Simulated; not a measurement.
## O_N (−1) in a 54-atom cell of GaN (F-43m)

Aim: the structure, spin and electronic states of O_N in GaN (F-43m) with charge −1. The model is a cell of 54 host atoms with 1 N taken out and 1 O put in.

Program: an electronic-structure code. Level of theory: plane-wave PAW DFT, r2SCAN; relaxation and single points of a defect supercell at fixed charge in a uniform background. Results are calculated unless marked as measured.

## Step 1: Set-up

The cell holds 54 atoms: 27 Ga, 26 N and 1 O. Cell: a = 9.542 Å, b = 9.542 Å, c = 9.542 Å, α = 60.0°, β = 60.0°, γ = 60.0°. It derives from GaN (space group F-43m). Nearest the centre at fractional (0.417, 0.417, 0.417): O28 at 0.00 Å, Ga29 at 1.95 Å, Ga45 at 1.95 Å, Ga33 at 1.95 Å, Ga27 at 1.95 Å, N46 at 3.18 Å, N34 at 3.18 Å, N16 at 3.18 Å. The cell carries charge −1.

As a file:

```xyz
54
Lattice="0.0000 6.7473 6.7473 6.7473 0.0000 6.7473 6.7473 6.7473 0.0000" Properties=species:S:1:pos:R:3 pbc="T T T"
Ga    0.0000    0.0000    0.0000
N     1.1245    1.1245    1.1245
Ga    2.2491    2.2491    0.0000
N     3.3736    3.3736    1.1245
Ga    4.4982    4.4982    0.0000
N     5.6227    5.6227    1.1245
Ga    2.2491    0.0000    2.2491
N     3.3736    1.1245    3.3736
Ga    4.4982    2.2491    2.2491
N     5.6227    3.3736    3.3736
Ga    6.7473    4.4982    2.2491
N     7.8718    5.6227    3.3736
Ga    4.4982    0.0000    4.4982
N     5.6227    1.1245    5.6227
Ga    6.7473    2.2491    4.4982
N     7.8718    3.3736    5.6227
Ga    8.9964    4.4982    4.4982
N    10.1209    5.6227    5.6227
Ga    0.0000    2.2491    2.2491
N     1.1245    3.3736    3.3736
Ga    2.2491    4.4982    2.2491
N     3.3736    5.6227    3.3736
Ga    4.4982    6.7473    2.2491
N     5.6227    7.8718    3.3736
Ga    2.2491    2.2491    4.4982
N     3.3736    3.3736    5.6227
Ga    4.4982    4.4982    4.4982
O     5.6227    5.6227    5.6227
Ga    6.7473    6.7473    4.4982
N     7.8718    7.8718    5.6227
Ga    4.4982    2.2491    6.7473
N     5.6227    3.3736    7.8718
Ga    6.7473    4.4982    6.7473
N     7.8718    5.6227    7.8718
Ga    8.9964    6.7473    6.7473
N    10.1209    7.8718    7.8718
Ga    0.0000    4.4982    4.4982
N     1.1245    5.6227    5.6227
Ga    2.2491    6.7473    4.4982
N     3.3736    7.8718    5.6227
Ga    4.4982    8.9964    4.4982
N     5.6227   10.1209    5.6227
Ga    2.2491    4.4982    6.7473
N     3.3736    5.6227    7.8718
Ga    4.4982    6.7473    6.7473
N     5.6227    7.8718    7.8718
Ga    6.7473    8.9964    6.7473
N     7.8718   10.1209    7.8718
Ga    4.4982    4.4982    8.9964
N     5.6227    5.6227   10.1209
Ga    6.7473    6.7473    8.9964
N     7.8718    7.8718   10.1209
Ga    8.9964    8.9964    8.9964
N    10.1209   10.1209   10.1209
```

Known beforehand: the electronic dielectric constant, 6.00, and the static one, 10.56, computed on the host (DFPT, PBEsol, on the r2SCAN cell), and a cell off the functional's own equilibrium shifts the ionic part.

The cell's shortest repeat is 9.5 Å.

## Step 2: Geometry, r2SCAN

Each atom starts 0.05 Å or so off its site in a random direction: a symmetric start keeps its symmetry, and would miss off-centre moves and Jahn–Teller distortions. Forces are taken on a 2×2×2 shifted mesh. The cell holds 1 electron more than the neutral one, with a uniform background that keeps it neutral on the whole.

qm1.relax/input.yaml reads:

```yaml
crystal:
  lattice:
    - [0.0, 2.24909694, 2.24909694]
    - [2.24909694, 0.0, 2.24909694]
    - [2.24909694, 2.24909694, 0.0]
  atoms:
    - { symbol: Ga, position: [0.0, 0.0, 0.0] }
    - { symbol: "N", position: [0.25, 0.25, 0.25] }
  supercell: [3, 3, 3]
  defects: [{ substitution: { at: 27, symbol: O } }]
total_charge: -1
basis:
  ecutwfc: 500
  xc_grid: 2
hamiltonian:
  xc: r2scan
  pseudopotentials: { kind: paw, paw: { folder: soft_1 } }
kpoints:
  mp_grid: { grid: [2, 2, 2], shift: [0.5, 0.5, 0.5] }
scf:
  occupations: { method: fixed }
  max_iter: 80
output:
  forces: true
  charged_corrections: { epsilon: 6.0, static_epsilon: 10.56 }
relax:
  f_tol: 0.02
  max_steps: 80
  random_displacement: { amplitude: 0.05, seed: 312 }
checkpoint:
  write: "../qm1.relax.run"
  compress: false
  write_wavefunctions: true
  write_every: 100000
```

On the command line:

```bash
dft run input.yaml --threads 4 --pin off --max-ram 15073MiB --backend cpu --events-out ev --progress --plain --runs-dir out
```

Numbers of over 12 decimals in the logs are rounded to 6 here.

Output:

```text
[... repeated set-up lines and file paths are left out, and long positions are rounded to six places ...]
Engine: dft, x86_64-unknown-linux-gnu
Pseudopotentials: kind: paw
Pseudopotential: Ga, paw, valence charge 13, recommended cutoff 500 eV (meta_gga), soft_1/Ga.paw
Pseudopotential: N, paw, valence charge 5, recommended cutoff 500 eV (meta_gga), soft_1/N.paw
Pseudopotential: O, paw, valence charge 6, recommended cutoff 500 eV (meta_gga), soft_1/O.paw
Functional definition: r2SCAN
  parameter k0 = 0.174
  parameter k1 = 0.065
  parameter a1 = 4.9479
  exchange = r2scan_x(k0 = k0, k1 = k1, a1 = a1)
  correlation = r2scan_c
Crystal: 54 atoms, lattice volume = 614.353 Å³
Basis set: ecut = 500 eV, 15593 PW (Γ), exchange–correlation on 144×144×144 points (8 copies of the dense FFT grid, shifted against one another)
Bands: 298, of which v1, the nominal top of the filled ones, is band 244 counted from 1 (243 counted from 0)
Symmetry: 1 space group operations
k-points: 4 of 8 (time reversal used)
Non-local potential: Ga, projectors of the file, l = 0: 2, l = 1: 2, l = 2: 3, l = 3: 1
Non-local potential: N, projectors of the file, l = 0: 2, l = 1: 2, l = 2: 1
Non-local potential: O, projectors of the file, l = 0: 2, l = 1: 2, l = 2: 1
PAW form: soft (Blöchl's): semilocal exchange-correlation on the pseudo side does not see the compensation charge
PAW frozen core: Ga, regenerated for the run's functional (the file was generated under x = pbe(κ = 0.804, μ = 0.219515), c = pbe(β = 0.066725))
PAW frozen core: N, regenerated for the run's functional (the file was generated under x = pbe(κ = 0.804, μ = 0.219515), c = pbe(β = 0.066725))
PAW frozen core: O, regenerated for the run's functional (the file was generated under x = pbe(κ = 0.804, μ = 0.219515), c = pbe(β = 0.066725))
PAW one-centre angular grid: Ga, 590 points (default); XC on 160 Gauss nodes
PAW one-centre angular grid: N, 302 points (default); XC on 160 Gauss nodes
PAW one-centre angular grid: O, 302 points (default); XC on 160 Gauss nodes
Initial density: superposition of atomic densities (chi_scale 0.1, normalization cell, long waves kept (reshape's long-wave potential 0.19 eV rms))
Initial wavefunctions: pseudopotential atomic-orbital guess
Functional: x = r2scan, c = r2scan; τ floored in thin density (d = 2e-4 eV/Å³)
SCF iter   1: F=—  HF=-112943.261090 eV  |F-HF|=—  |Δ(HF+E_count)|=         —  Δρ=1.13e-1  dr2=7.41e1  dr2_τ=7.99e0  ethr=3.10e-3  ⟨swp⟩=5.0  Hψ=3168  notcnv=0  defer=197
preconditioner: auto → Resta (q_TF=auto, 2.626 Å⁻¹)  ε∞=4.5  [insulator: Δε(μ)=0.595 eV  Ē_g=17.716 eV  n_scr=168 (ndim 8)  ℏωp=33.1 eV  f_vac=0.000  ε∞_Penn≈4.5]
SCF iter   2: F=—  HF=-112928.567394 eV  |F-HF|=—  |Δ(HF+E_count)|=    1.47e1  Δρ=5.03e-2  dr2=9.00e0  dr2_τ=1.23e0  ethr=3.10e-3  ⟨swp⟩=3.0  Hψ=2315  notcnv=0  defer=206
SCF iter   3: F=—  HF=-112929.576184 eV  |F-HF|=—  |Δ(HF+E_count)|=    1.01e0  Δρ=2.02e-2  dr2=1.78e0  dr2_τ=1.32e-1  ethr=1.84e-3  ⟨swp⟩=2.0  Hψ=1988  notcnv=0  defer=205
SCF iter   4: F=—  HF=-112929.554912 eV  |F-HF|=—  |Δ(HF+E_count)|=   2.13e-2  Δρ=6.55e-3  dr2=2.43e-1  dr2_τ=3.20e-2  ethr=3.66e-4  ⟨swp⟩=3.0  Hψ=1995  notcnv=0  defer=208
SCF iter   5: F=—  HF=-112929.538265 eV  |F-HF|=—  |Δ(HF+E_count)|=   1.66e-2  Δρ=2.41e-3  dr2=2.04e-2  dr2_τ=1.19e-3  ethr=4.98e-5  ⟨swp⟩=3.0  Hψ=2293  notcnv=0  defer=208
SCF iter   6: F=—  HF=-112929.551677 eV  |F-HF|=—  |Δ(HF+E_count)|=   1.34e-2  Δρ=4.34e-4  dr2=1.41e-3  dr2_τ=5.87e-5  ethr=4.19e-6  ⟨swp⟩=2.0  Hψ=1985  notcnv=0  defer=208
SCF iter   7: F=—  HF=-112929.551702 eV  |F-HF|=—  |Δ(HF+E_count)|=   2.49e-5  Δρ=1.90e-4  dr2=1.89e-4  dr2_τ=1.92e-5  ethr=2.88e-7  ⟨swp⟩=2.0  Hψ=1985  notcnv=0  defer=208
SCF iter   8: F=—  HF=-112929.551596 eV  |F-HF|=—  |Δ(HF+E_count)|=   1.06e-4  Δρ=5.62e-5  dr2=1.02e-5  dr2_τ=4.31e-7  ethr=3.87e-8  ⟨swp⟩=2.0  Hψ=1977  notcnv=0  defer=208
SCF iter   9: F=-112929.551621 eV  HF=-112929.551622 eV  |F-HF|=1.39e-6  |Δ(HF+E_count)|=   2.60e-5  Δρ=2.06e-5  dr2=2.28e-6  dr2_τ=2.58e-7  ethr=2.05e-9  ⟨swp⟩=4.0  Hψ=3889  notcnv=0
SCF 1 converged in 9 iterations: F = -112929.551621 eV  dr2 = 2.28e-6
  greatest PAW one-centre occupation: 0.994 electrons in one spin orbital (limit 2), on the Ga atom at site 44 (counted from 0), in its partial waves of l = 2
relax step   1: F+E_penalty+E_count = -112929.55162109 eV  Δ(F+E_penalty+E_count) = +0.000e0 eV  max|allowed force component| = 1.640e0 eV/Å  Δτ_max = 0.0000 Å  (9 SCF iters, dr2 threshold 1.00e-5 eV, accepted)
[... the SCF cycles and remarks between the steps are left out from here to the last step ...]
relax step   2: F+E_penalty+E_count = -112930.56147924 eV  Δ(F+E_penalty+E_count) = -1.010e0 eV  max|allowed force component| = 8.460e-1 eV/Å  Δτ_max = 0.0482 Å  (6 SCF iters, dr2 threshold 1.00e-4 eV, accepted)
relax step   3: F+E_penalty+E_count = -112930.91008718 eV  Δ(F+E_penalty+E_count) = -3.486e-1 eV  max|allowed force component| = 3.233e-2 eV/Å  Δτ_max = 0.0450 Å  (6 SCF iters, dr2 threshold 4.47e-5 eV, accepted)
relax step   4: F+E_penalty+E_count = -112930.91009240 eV  Δ(F+E_penalty+E_count) = -5.223e-6 eV  max|allowed force component| = 3.222e-2 eV/Å  Δτ_max = 0.0000 Å  (4 SCF iters, accepted)
SCF iter   1: F=—  HF=-112930.910100 eV  |F-HF|=—  |Δ(HF+E_count)|=         —  Δρ=5.18e-4  dr2=6.72e-4  dr2_τ=2.80e-3  ethr=2.11e-6  ⟨swp⟩=4.2  Hψ=2765  notcnv=0  defer=208
SCF iter   2: F=—  HF=-112930.910664 eV  |F-HF|=—  |Δ(HF+E_count)|=   5.64e-4  Δρ=2.63e-4  dr2=1.53e-4  dr2_τ=3.19e-6  ethr=1.38e-7  ⟨swp⟩=2.0  Hψ=2281  notcnv=0  defer=208
SCF iter   3: F=—  HF=-112930.910678 eV  |F-HF|=—  |Δ(HF+E_count)|=   1.42e-5  Δρ=4.41e-5  dr2=9.01e-6  dr2_τ=8.30e-7  ethr=3.13e-8  ⟨swp⟩=2.0  Hψ=1977  notcnv=0  defer=191
SCF iter   4: F=—  HF=-112930.910641 eV  |F-HF|=—  |Δ(HF+E_count)|=   3.67e-5  Δρ=2.37e-5  dr2=2.67e-6  dr2_τ=3.31e-7  ethr=1.85e-9  ⟨swp⟩=2.0  Hψ=1977  notcnv=0  defer=191
SCF iter   5: F=—  HF=-112930.910641 eV  |F-HF|=—  |Δ(HF+E_count)|=   2.73e-7  Δρ=7.86e-6  dr2=3.16e-7  dr2_τ=1.66e-8  ethr=5.47e-10  ⟨swp⟩=2.0  Hψ=1977  notcnv=0  defer=191
SCF iter   6: F=-112930.910641 eV  HF=-112930.910641 eV  |F-HF|=5.05e-9  |Δ(HF+E_count)|=   5.50e-8  Δρ=2.11e-6  dr2=2.77e-8  dr2_τ=3.25e-9  ethr=2.05e-11  ⟨swp⟩=4.0  Hψ=3888  notcnv=0
SCF 5 converged in 6 iterations: F = -112930.910641 eV  dr2 = 2.77e-8
relax step   5: F+E_penalty+E_count = -112930.91064110 eV  Δ(F+E_penalty+E_count) = -5.487e-4 eV  max|allowed force component| = 1.474e-2 eV/Å  Δτ_max = 0.0057 Å  (6 SCF iters, accepted)
NSCF: frozen V_eff on 4 k-points
the band table was solved once a step of the walk had ended and its energy, with any forces and stress, was formed, with the checks that follow a solve (4582 applications of the Hamiltonian). They found nothing against the state; [...]
iter 1 solved again at ethr=5.72e-12 eV; its pass at ethr=3.10e-3 eV (dr2=2.79e-8 eV) is discarded
SCF iter   1: F=—  HF=-112930.910641 eV  |F-HF|=—  |Δ(HF+E_count)|=         —  Δρ=2.11e-6  dr2=2.77e-8  dr2_τ=3.24e-9  ethr=5.72e-12  ⟨swp⟩=1.0  Hψ=3312  notcnv=0
SCF iter   2: F=-112930.910641 eV  HF=-112930.910641 eV  |F-HF|=4.37e-9  |Δ(HF+E_count)|=   3.10e-9  Δρ=1.01e-6  dr2=6.30e-9  dr2_τ=5.12e-10  ethr=5.67e-12  ⟨swp⟩=3.0  Hψ=3156  notcnv=0
SCF 6 converged in 2 iterations: F = -112930.910641 eV  dr2 = 6.30e-9
NSCF: frozen V_eff on 4 k-points
the band table was solved once a step of the walk had ended and its energy, with any forces and stress, was formed, with the checks that follow a solve (3589 applications of the Hamiltonian). They found nothing against the state; [...]
SCF converged after 2 iterations
Free energy (F): -112930.910641 eV
Harris-Foulkes:  -112930.910641 eV  (|F-HF|=4.37e-9)
Internal energy: -112930.910641 eV  (E = F + TS)
E sigma→0 (E₀):  -112930.910641 eV
Fermi energy:    13.016173 eV
--- Per-component energies (eV) ---
  E_band       = -413.462064
  E_kinetic    = 6557.525319
  E_local      = -38262.970972  (includes V_loc(G=0)·N_el)
  E_nonlocal   = -1416.699602
  E_hartree    = 24267.178617
  E_xc         = -3155.134314
  E_vxc        = -3821.714369  (∫ρ·V_xc dr)
  E_paw        = -57844.070888  (= ΣΔE_a)
  E_vpaw       = -12213.576762  (= ΣTr[D̂ρ^β])
  E_aug_tail   = 0.000691  (compensation charges beyond the density's cutoff)
  E_vtau       = 209.616709  (kinetic-family band-sum trace: ∫τ·v_τ [+ j·A + Jᵃ·Aᵃ] dr)
  E_ewald      = -43058.306102
  E_core_change = -18.433390  (= ΣΔE_core)
  E_smearing   = -0.000000  (= −TS)
  E_closure    = -0.000000  (closes the sum)
  E_deformation_potential = -18.069156  (in the stress; not in F)
  Σ components = -112930.910641   (vs F -112930.910641, Δ=0.00e0)
--- Forces (eV/Å), atoms counted from 1 ---
  atom   1  Ga    -0.00121460     0.00001977     0.00067415
  atom   2  N      0.00200102    -0.00215099    -0.00147025
  [... 9 atoms left out ...]
  atom  12  N     -0.00984803     0.00510135    -0.00373389
  [... 3 atoms left out ...]
  atom  16  N     -0.00147129     0.00152832     0.00908881
  [... 10 atoms left out ...]
  atom  27  Ga    -0.00117184     0.00535527    -0.01380978
  atom  28  O      0.00190762     0.00301207     0.00083070
  atom  29  Ga    -0.01057355    -0.00540311    -0.01294408
  atom  30  N      0.00703702     0.00598550    -0.00967527
  [... 2 atoms left out ...]
  atom  33  Ga    -0.00331864    -0.00243672     0.01132046
  atom  34  N     -0.01036806    -0.01482698     0.00142547
  [... 10 atoms left out ...]
  atom  45  Ga    -0.00173977    -0.00384085     0.00450054
  atom  46  N     -0.00941674    -0.00771000     0.00391919
  [... 8 atoms left out ...]
  max |Σ_I F_I| component: 5.18e-3 eV/Å
--- Charged-cell corrections in eV (Makov–Payne, q = -1.000 e, ε = 10.560) ---
  F (periodic)     = -112930.910641  (uncorrected; the corrections below are reported, never added to it)
  E_corr1          = +0.231646  (monopole, q²α_M/2εL)
  F Makov-Payne    = -112930.678995  (F + E_corr1; no measured alignment; for a localised charge, not one spread in a band: unchecked)
  no potential alignment in this run, which stands beside a crystal: run the host's input off dft write-host-input, and read the two finished runs by dft place-levels (neither reads a slab, a wire or a sheet, whose cell leaves a vacuum)
--- Band table (eV) ---
  k-point 0: bands = ["-10.7511", "-7.2232", "-6.7698", "-6.5947", [... 290 left out ...] "18.7961", "18.9427", "20.0247", "20.0254"]
  k-point 1: bands = ["-10.7509", "-7.0463", "-6.8903", "-6.7449", [... 290 left out ...] "18.4474", "19.0993", "19.2623", "19.5970"]
  [... further k-points left out ...]
--- Relaxed structure (5 steps of the walk, 5 accepted, 0 SCFs on fresh bases) ---
  F+E_penalty+E_count = -112930.91064110 eV   max|allowed force component| = 1.474e-2 eV/Å
  atoms:
    - { symbol: Ga, position: [0.000195, -0.000602, 0.000382] }
    - { symbol: N, position: [0.083681, 0.082820, 0.083873] }
    [... 9 atoms left out ...]
    - { symbol: N, position: [0.082928, 0.416420, 0.750553] }
    [... 3 atoms left out ...]
    - { symbol: N, position: [0.082845, 0.749476, 0.417416] }
    [... 10 atoms left out ...]
    - { symbol: Ga, position: [0.331388, 0.330784, 0.331557] }
    - { symbol: O, position: [0.417021, 0.416244, 0.417300] }
    - { symbol: Ga, position: [0.331408, 0.330769, 0.673748] }
    - { symbol: N, position: [0.417349, 0.416555, 0.750320] }
    [... 2 atoms left out ...]
    - { symbol: Ga, position: [0.331283, 0.672617, 0.331790] }
    - { symbol: N, position: [0.417225, 0.749265, 0.417686] }
    [... 10 atoms left out ...]
    - { symbol: Ga, position: [0.673451, 0.330595, 0.331722] }
    - { symbol: N, position: [0.750100, 0.416449, 0.417641] }
    [... 8 atoms left out ...]
```

Wall time 3.7 min (4 threads of Intel Xeon Platinum 8375C at 2.90GHz (Ice Lake), shared host); peak memory 5.3 GiB; 13 min of CPU time.

Step by step:

```tsv
step	energy less that of the first step (eV)	largest force component (eV/Å)
1	0.0000	1.6395
2	-1.0099	0.8460
3	-1.3585	0.0323
4	-1.3585	0.0322
5	-1.3590	0.0147
```

The atoms that moved most (Å, from the sites as typed, ahead of the random displacement, the mean shift of all atoms taken out):

```tsv
atom	dx	dy	dz	length
Ga29	0.031	0.030	-0.028	0.052
Ga45	-0.029	0.030	0.030	0.051
Ga33	0.030	-0.029	0.029	0.051
Ga27	-0.029	-0.030	-0.028	0.050
N30	0.002	0.002	0.006	0.007
N34	0.003	0.006	0.001	0.007
N46	0.006	0.003	0.002	0.007
Ga47	-0.002	0.005	-0.002	0.006
```

The largest force component ends at 0.0147 eV/Å, within the tolerance of 0.02 eV/Å. The energy fell by 1.36 eV, counted from the randomly displaced start.

Neighbours of O28 at the end:

```tsv
atom	distance (Å)
Ga33	1.997
Ga45	1.998
Ga29	1.998
Ga27	2.001
N34	3.181
N30	3.181
N46	3.181
N24	3.184
N32	3.184
N44	3.184
N12	3.184
N40	3.184
N16	3.184
N22	3.186
N26	3.186
N10	3.187
```

(Part 1 of 2 ends here.)

[Logs are printed without paths, hosts, clocks, repeated set-up lines and the standing remarks that a program may print on its own settings, such as how far it seeks lower states.]

[Hosts, paths, dates, database ids (printed as entryN), source tags and the programs' standing remarks are cut or masked in the printed files.]

[A defect's name tells the site on which it was built; relaxed atoms can leave that site.]

[For some hosts the program warned that the k-mesh of the response run may be too coarse for force constants and the static dielectric constant; such warnings are not shown here.]
